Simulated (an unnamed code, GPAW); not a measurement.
# Geometry or basis: what sets the conductance of propane-1,3-diamine between two Ag chains, part 2 of 4

How well does propane-1,3-diamine between two Ag chains conduct once its atoms have relaxed, and how much do cheaper levels lose?

GPAW 26.7.0 and the unnamed code; unnamed-code plane waves; relaxation of the junction with the lead ends held; PAW set soft_1 (the session's first sound run).

So far. Step 2 (Relaxing the atoms): The relaxation lowered the energy of the cell by 1.59 eV.

## 3. Plane-wave reference (PBE)

Plane waves give the reference curve, free of the bias of atom-centred orbitals.

This step: unnamed-code plane waves; Landauer transmission by layers, zero bias; PAW set soft_1 (unnamed code).

Contents of input.yaml:

```yaml
crystal:
  lattice:
    - [10.0409990091, 0.0, 0.0]
    - [0.0, 9.0, 0.0]
    - [0.0, 0.0, 43.128496436]
  atoms:
    - { symbol: Ag, position: [0.5, 0.5, 0.0308380795] }
    - { symbol: Ag, position: [0.5, 0.5, 0.0925142384] }
    - { symbol: Ag, position: [0.5, 0.5, 0.1541903973] }
    - { symbol: Ag, position: [0.5, 0.5, 0.2158665562] }
    - { symbol: Ag, position: [0.5, 0.5, 0.2775427151] }
    - { symbol: Ag, position: [0.5960212631, 0.5050246489, 0.3364682286] }
    - { symbol: Ag, position: [0.4917726773, 0.5014315637, 0.3919846167] }
    - { symbol: H, position: [0.3252725588, 0.4079903984, 0.4402881769] }
    - { symbol: H, position: [0.3239463385, 0.5894840791, 0.4403400821] }
    - { symbol: "N", position: [0.3859248953, 0.4992884382, 0.4411214576] }
    - { symbol: H, position: [0.5287575844, 0.4021035678, 0.469983357] }
    - { symbol: H, position: [0.5284047501, 0.5978077422, 0.4698811674] }
    - { symbol: C, position: [0.4630352568, 0.4998129444, 0.4703591783] }
    - { symbol: H, position: [0.3130665297, 0.401583654, 0.5001233739] }
    - { symbol: H, position: [0.3125903313, 0.5980769748, 0.4999664947] }
    - { symbol: C, position: [0.3785408637, 0.5000257315, 0.5000614671] }
    - { symbol: C, position: [0.4627600734, 0.5009040447, 0.5298074845] }
    - { symbol: H, position: [0.5280937743, 0.5989422654, 0.530163156] }
    - { symbol: H, position: [0.5285123099, 0.4032405918, 0.5303664452] }
    - { symbol: "N", position: [0.385395938, 0.501384106, 0.5590064047] }
    - { symbol: H, position: [0.323249098, 0.5914675424, 0.5595992984] }
    - { symbol: H, position: [0.3249101391, 0.4099782149, 0.5599778851] }
    - { symbol: Ag, position: [0.4911650246, 0.5063076694, 0.6081254005] }
    - { symbol: Ag, position: [0.5956696944, 0.5146592271, 0.6635849104] }
    - { symbol: Ag, position: [0.5, 0.5, 0.7224572849] }
    - { symbol: Ag, position: [0.5, 0.5, 0.7841334438] }
    - { symbol: Ag, position: [0.5, 0.5, 0.8458096027] }
    - { symbol: Ag, position: [0.5, 0.5, 0.9074857616] }
    - { symbol: Ag, position: [0.5, 0.5, 0.9691619205] }
kpoints:
  mp_grid: { grid: [1, 1, 2] }
hamiltonian:
  xc: pbe
  pseudopotentials: { kind: paw, paw: { folder: soft_1 } }
scf:
  occupations: { method: fermi_dirac, width: 0.1 }
output:
  transmission:
    leads: [[0, 1]]
    e_range: [-2, 2]
    de: 0.025
    kmesh: [1, 1]
    reduced_basis: true
  write_potential: true
  write_density: true
  volumetric_format: npy
```

The run is started by

```
$ dft run input.yaml --threads 4 --pin off --max-ram 8192MiB --backend cpu --events-out ev --progress --plain --runs-dir out
```

Numbers of over 12 decimals in the logs are rounded to 6 here.

The program printed:

```text
[...]
Crystal: 29 atoms, lattice volume = 3897.479 Å³
Basis set: ecut = 420 eV, 76159 PW (Γ)
Bands: 179, of which v1, the nominal top of the filled ones, is band 149 counted from 1 (148 counted from 0)
Symmetry: 1 space group operations
[...]
k-points: 2
[...]
SCF iter   1: F=—  HF=-107940.277582 eV  |F-HF|=—  |Δ(HF+E_count)|=         —  Δρ=2.34e-2  dr2=2.50e1  ethr=3.10e-3  ⟨swp⟩=9.0  Hψ=1671  notcnv=0  defer=4
[...]
SCF iter  11: F=-107932.123091 eV  HF=-107932.123091 eV  |F-HF|=7.65e-9  |Δ(HF+E_count)|=   9.16e-8  Δρ=9.01e-7  dr2=4.80e-8  ethr=3.36e-11  ⟨swp⟩=21.5  Hψ=2086  notcnv=0
SCF 1 converged in 11 iterations: F = -107932.123091 eV  dr2 = 4.80e-8
[...]
transmission: 54 of 324 steps passed
transmission: 108 of 324 steps passed
[...]
transmission: 324 of 324 steps passed
WARN: The output density's exchange-correlation potential varies sharply where the density is thin. Do not read a vacuum level from v_tot or v_xc, or from such a field of the output density. On a cell that repeats whose density bears no net charge and no dipole along the vacuum's axis use v_es (v_loc + v_h of the components); under efield.dipole_correction with no amplitude use v_es + v_field, which holds any externa [...]
SCF converged after 11 iterations
Free energy (F): -107932.123091 eV
[...]
Internal energy: -107931.958347 eV  (E = F + TS)
E sigma→0 (E₀):  -107932.040719 eV
Entropy (-TS):   -0.164743 eV (-5.681 meV/atom)
Fermi energy:    -2.853326 eV
[...]
--- Band table (eV) ---
  k-point 0: bands = [... 145 lower, -3.7965, -3.6130, -3.3574, -3.0510, -2.6597, -2.1922, -1.6662, -1.3619, ... 26 higher]
  k-point 1: bands = [... 145 lower, -3.8002, -3.6075, -3.3646, -3.0418, -2.6706, -2.1769, -1.7043, -1.2058, ... 26 higher]
--- Transmission ---
  basis      : 795 plane waves across, 54 finite elements along
  points     : 1, standing for a mesh of 1 x 1
  filling    : by the input's occupations and mesh, since the crystals that have channels conduct as metals do. If one of these is a semiconductor, that mesh has misplaced its level
  energies   : 161 from -2.000000 to 2.000000 eV about the Fermi level, 0.025000 eV apart; the leads are filled to 0.000000 eV, and channels, transmission and decay are at 0.000000 eV
  crystal 0  : Ag1, at the sites [0, 1], period 2.6600 Å, over 26.60 Å; its Hamiltonian steps by up to 9.3 meV
    offset         : up to 0.0000 Å between an atom of the period and one for which it stands
    filled         : 12.1 meV over the level at which it is neutral
    channels       : 1.000000e0 a spin
    conductance    : 8.5738e13 S/m² at 300 K; may be off by some 0.0 % by where its bands' edges are placed, 0.0 % from the distance to neutral
  junction   : crystal 0 to crystal 0, 0.70 to 41.17 Å
    transmission   : 1.713219e-3 a spin
    error estimate : 1.534267e-7 a spin from the reduction of the transverse basis, at the most 4.285493e-4 at 1.725000 eV
    conductance    : 1.4664e11 S/m² at 300 K (1.4664e11 on every other energy)
    error estimate : 0.0 % from the energy spacing and 0.0 % from band edges of the leads and from resonances (wavevectors taken as independent; lower de), 0.0 % from the reduction of the transverse basis, 0.7 % from the steps of its leads' Hamiltonians or their offsets (lay more layers), 0.4 % from the distance to neutral
    resistance     : 6.8079e0 Ω µm² beyond half of each lead's own
```

The job ended after 3.4 min (4 threads of Arm Neoverse V1, shared host; peak memory 6.2 GiB; 7.1 min of CPU time).

In the SCF lines HF is the Harris–Foulkes energy and dr2 the Hartree energy of the density residual, in eV; the loop may stop once dr2 is under the threshold and the program's other checks hold. Hψ counts applications of the Hamiltonian.

Numbers from this step:

```yaml
lead_level: 0 eV from the Fermi level
transmission_at_the_fermi_level_one_spin: 0.001713
open_channels_of_the_lead_at_the_fermi_level_one_spin: 1
step_of_the_potential_along_the_lead: 9.3 meV
offset_of_the_lead: 0 Å
filling_of_the_lead_less_its_bulk_value_in_size: 12.1 meV
conductance: 0.001710 G₀
```

One spin. The transmission, zone mean by energy, zero at the Fermi level:

```
energy (eV)  transmission, zone mean
     -2.000                   9.8e-6
     -1.800                   1.6e-7
     -1.600                        0
     -1.400                        0
     -1.200                        0
     -1.000                  0.00123
     -0.800                  0.00151
     -0.600                  0.00158
     -0.400                  0.00163
     -0.200                  0.00175
      0.000                  0.00171
      0.200                  0.00158
      0.400                  0.00159
      0.600                  0.00194
      0.800                  0.00304
      1.000                  0.00646
      1.200                   0.0203
      1.400                    0.109
      1.600                    0.771
      1.700                    0.999
      1.800                    0.901
      2.000                    0.835
```

One spin. The open channels, zone mean by energy, zero at the Fermi level:

```
energy (eV)  open channels, zone mean
     -2.000                         3
     -1.800                         1
     -1.600                         0
     -1.400                         0
     -1.200                         0
     -1.000                         1
     -0.800                         1
     -0.600                         1
     -0.400                         1
     -0.200                         1
      0.000                         1
      0.200                         1
      0.400                         1
      0.600                         1
      0.800                         1
      1.000                         1
      1.200                         1
      1.400                         1
      1.600                         1
      1.800                         1
      2.000                         1
```

Crystal 0, spin -, k parallel (0, 0); distinct values, listed up to 1.5 1/Å. Table of Im kz of the slowest decaying states by energy, zero at the Fermi level:

| energy (eV) | decay 1 (Å⁻¹) | decay 2 (Å⁻¹) | decay 3 (Å⁻¹) | decay 4 (Å⁻¹) |
| --- | --- | --- | --- | --- |
| -2.0000 | 0.583 | 0.777 | 0.777 | 1.33 |
| -1.7500 | 0.0512 | 0.220 | 0.220 | 0.492 |
| -1.5000 | 0.252 | 0.313 | 0.313 | 0.381 |
| -1.2500 | 0.227 | 0.354 | 0.374 | 0.374 |
| -1.0000 | 0.417 | 0.417 | 0.432 | 1.10 |
| -0.7500 | 0.449 | 0.449 | 0.498 | 1.14 |
| -0.5000 | 0.472 | 0.472 | 0.555 | 1.17 |
| -0.2500 | 0.489 | 0.489 | 0.604 | 1.14 |
| 0.0000 | 0.500 | 0.500 | 0.648 | 1.11 |
| 0.2500 | 0.505 | 0.506 | 0.686 | 1.08 |
| 0.5000 | 0.506 | 0.507 | 0.720 | 1.05 |
| 0.7500 | 0.502 | 0.503 | 0.750 | 1.02 |
| 1.0000 | 0.493 | 0.495 | 0.777 | 0.984 |
| 1.2500 | 0.478 | 0.481 | 0.801 | 0.949 |
| 1.5000 | 0.459 | 0.462 | 0.823 | 0.912 |
| 1.7500 | 0.433 | 0.438 | 0.842 | 0.874 |
| 2.0000 | 0.401 | 0.407 | 0.835 | 0.860 |

Crystal 0, spin -, k parallel (0, 0). Table of Re kz of states that move upwards by energy, zero at the Fermi level:

```
energy (eV)  channel 1 (Å⁻¹)  channel 2 (Å⁻¹)  channel 3 (Å⁻¹)
     -2.000           -0.105           -0.105            0.940
     -1.900            0.997                -                -
     -1.800             1.08                -                -
     -1.700                -                -                -
     -1.600                -                -                -
     -1.500                -                -                -
     -1.400                -                -                -
     -1.300                -                -                -
     -1.200                -                -                -
     -1.100           0.0566                -                -
     -1.000            0.197                -                -
     -0.900            0.271                -                -
     -0.800            0.328                -                -
     -0.700            0.375                -                -
     -0.600            0.416                -                -
     -0.500            0.453                -                -
     -0.400            0.486                -                -
     -0.300            0.516                -                -
     -0.200            0.544                -                -
     -0.100            0.569                -                -
      0.000            0.594                -                -
      0.100            0.616                -                -
      0.200            0.638                -                -
      0.300            0.658                -                -
      0.400            0.678                -                -
      0.500            0.696                -                -
      0.600            0.714                -                -
      0.700            0.731                -                -
      0.800            0.748                -                -
      0.900            0.764                -                -
      1.000            0.779                -                -
      1.100            0.794                -                -
      1.200            0.809                -                -
      1.300            0.823                -                -
      1.400            0.837                -                -
      1.500            0.851                -                -
      1.600            0.864                -                -
      1.700            0.877                -                -
      1.800            0.890                -                -
      1.900            0.903                -                -
      2.000            0.915                -                -
```

The electrostatic potential energy of an electron (with the applied field's), less the Fermi level, planar mean oscillates, so the rows of the table below give means over windows of 2 Å about each position, cut where the curve ends. Its first 14 maxima inside the range that stand out by 2 % of the span (Å: eV): 2.6: 4.81, 5.3: 4.82, 7.9: 4.73, 10.6: 4.66, 13.2: 4.26, 15.7: 3.87, 18.0: 2.93, 19.7: 1.93, 21.0: 1.84, 22.3: 1.84, 23.4: 1.92, 25.2: 2.92, 27.5: 3.87, 29.9: 4.26. Its first 14 minima: 1.4: 3.87, 3.9: 3.87, 6.8: 3.82, 9.3: 3.76, 12.2: 3.51, 14.7: 3.21, 17.3: 2.45, 19.1: 1.37, 20.3: 1.04, 21.6: 1.00, 22.9: 1.04, 24.2: 1.37, 25.9: 2.44, 28.5: 3.21.

Electrostatic potential energy of an electron (with the applied field's), less the Fermi level, planar mean against z; means over each step:

```
z (Å)  electrostatic potential energy of an electron (with the applied field's), less the Fermi level, planar mean (eV)
    0                                                                                                              4.46
    2                                                                                                              4.31
    4                                                                                                              4.14
    6                                                                                                              4.28
    8                                                                                                              4.35
   10                                                                                                              4.18
   12                                                                                                              3.80
   14                                                                                                              3.64
   16                                                                                                              3.30
   18                                                                                                              2.47
   20                                                                                                              1.54
   22                                                                                                              1.41
   24                                                                                                              1.88
   26                                                                                                              2.73
   28                                                                                                              3.48
   30                                                                                                              3.87
   32                                                                                                              4.14
   34                                                                                                              4.05
   36                                                                                                              4.18
   38                                                                                                              4.42
   40                                                                                                              4.37
   42                                                                                                              4.16
```

The valence density, planar mean oscillates, so the rows of the table below give means over windows of 2.59 Å about each position, cut where the curve ends. Its first 14 maxima inside the range that stand out by 2 % of the span (Å: e/Å³): 1.3: 0.213, 4.0: 0.213, 6.6: 0.213, 9.3: 0.213, 11.9: 0.213, 14.5: 0.215, 17.0: 0.212, 19.0: 0.0760, 20.3: 0.0629, 21.6: 0.0629, 22.9: 0.0629, 24.2: 0.0761, 26.2: 0.212, 28.6: 0.215. Its first 14 minima: 2.7: 0.0101, 5.3: 0.0102, 8.1: 0.0101, 10.6: 0.0105, 13.2: 0.0111, 15.7: 0.0155, 18.0: 0.0148, 19.7: 0.0415, 21.0: 0.0416, 22.3: 0.0414, 23.4: 0.0417, 25.2: 0.0148, 27.5: 0.0155, 29.9: 0.0111.

Table of valence density, planar mean by z; means over each step:

```
z (Å)  valence density, planar mean (e/Å³)
 1.29                               0.0809
 3.88                               0.0809
 6.47                               0.0809
 9.06                               0.0809
11.65                               0.0811
14.24                               0.0819
16.84                               0.0826
19.42                               0.0513
22.02                               0.0512
24.60                               0.0495
27.20                               0.0951
29.78                               0.0851
32.38                               0.0761
34.97                               0.0762
37.55                               0.0768
40.14                               0.0773
42.73                                0.109
```

T at the Fermi level is 0.00171 of 1 open channels a spin.

(Continued in part 3 of 4.)

[Logs are printed without paths, hosts, clocks, repeated set-up lines and the standing remarks that a program may print on its own settings, such as how far it seeks lower states.]

[Hosts, paths, dates, database ids (printed as entryN), source tags and the programs' standing remarks are cut or masked in the printed files.]
